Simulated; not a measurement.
# NaSnI3 (model cell, started as cubic perovskite with Sn in the octahedra), mode at Γ of 20.2i cm⁻¹, pattern of space group no. 155: energy from the parent against largest atomic shift, fitted and tested on a withheld row

System: NaSnI3 (model cell, started as cubic perovskite with Sn in the octahedra), mode at Γ of 20.2i cm⁻¹, pattern of space group no. 155, 1 Na, 1 Sn and 3 I in the cell. Cell as run: a = 6.010, b = 6.010, c = 6.010 Å, angles 90.0, 90.0, 90.0°, 5 atoms. From the study “NaSnI3 (model cell, started as cubic perovskite with Sn in the octahedra): a soft mode frozen in”.

Method: DFT LDA, scalar-relativistic, plane waves, PAW. Settings shared by all rows: cutoff 420 eV, 6×6×6 k-mesh, Methfessel-Paxton occupations, smearing width 0.15 eV. Of the 6 patterns followed to their end from this parent, this one ends 10.7 meV/atom above the lowest, P4mm. Another end point lies within 1 meV/atom; how such a difference moves with mesh and cutoff was not tested. Each path keeps the symmetry of its pattern, so a lower phase may lie along a pattern not tried. Spin-orbit coupling is left out, which can matter for the heavy elements here. The starting cell was built on a prototype and not taken from a measurement, so the phase need not exist.

Results; the value marked ? is withheld:

```
largest atomic shift (Å)  energy from the parent (meV/atom)
                       0                              0.000
                    0.04                             -0.091
                    0.08                             -0.354
                    0.14                             -1.018
                    0.22                             -2.264
                    0.32                                  ?
                    0.45                             -5.079
                     0.6                             -3.054
```

Choose a law, fit it, and give the withheld energy from the parent (largest atomic shift = 0.32 Å).

**Law.** Measured from the parent, where it is zero, the energy is expanded in even powers of the amplitude, as for a mode whose two signs are alike. In symbols, E = c2 u² + c4 u⁴ + c6 u⁶, with energy from the parent in meV/atom.

**Fit.** Least squares on 6 rows gives c2 = -54.8847, c4 = 170.712 and c6 = -116.165.

```
largest atomic shift (Å)  computed      fit  computed − fit
                    0.04    -0.091  -0.0874         -0.0036
                    0.08    -0.354  -0.3443         -0.0097
                    0.14    -1.018  -1.0110         -0.0070
                    0.22    -2.264  -2.2697          0.0057
                    0.45    -5.079  -5.0785         -0.0005
                     0.6    -3.054  -3.0540          0.0000
```

The quadratic term is negative, so the parent is unstable along this mode; the fit's minimum lies at u = 0.45 Å, 5.08 meV/atom down.

**Prediction.** At largest atomic shift = 0.32 Å the law predicts -3.9549 meV/atom. The computed value is -3.978 meV/atom, 0.0231 below the prediction (0.6 % of it). The row lies between fitted rows, so this is an interpolation. The miss is 4.1 times the rms residual of the fit, 0.0056.

Measured cost of this study's runs, whether or not they are used above (LDA, NaSnI3, 5 atoms, cutoff 420 eV):

| run | k-mesh | hardware | runs | wall time |
| --- | --- | --- | --- | --- |
| SCF | 4×4×4 | 8 threads of Arm Neoverse V1, shared host | 1 | 3.2 s |
| cell relaxation | 4×4×4 | 8 threads of Arm Neoverse V1, overloaded host | 1 | 27 s |
| cell relaxation | 6×6×6 | 8 threads of Arm Neoverse V1, overloaded host | 2 | 12 to 21 s each |
| DFPT phonons | 6×6×6 | 8 threads of Arm Neoverse V1, overloaded host | 1 | 2 min |
| SCF | 6×6×6 | 8 threads of Arm Neoverse V1, shared host | 41 | 2 to 13 s each |
| cell relaxation | 6×6×6 | 8 threads of Arm Neoverse V1, shared host | 4 | 46 s to 2.6 min each |
| DFPT phonons | 6×6×6 | 8 threads of Arm Neoverse V1, shared host | 4 | 4 to 8 min each |

[Logs are printed without paths, hosts, clocks, repeated set-up lines and the standing remarks that a program may print on its own settings, such as how far it seeks lower states.]

[Hosts, paths, dates, database ids (printed as entryN), source tags and the programs' standing remarks are cut or masked in the printed files.]
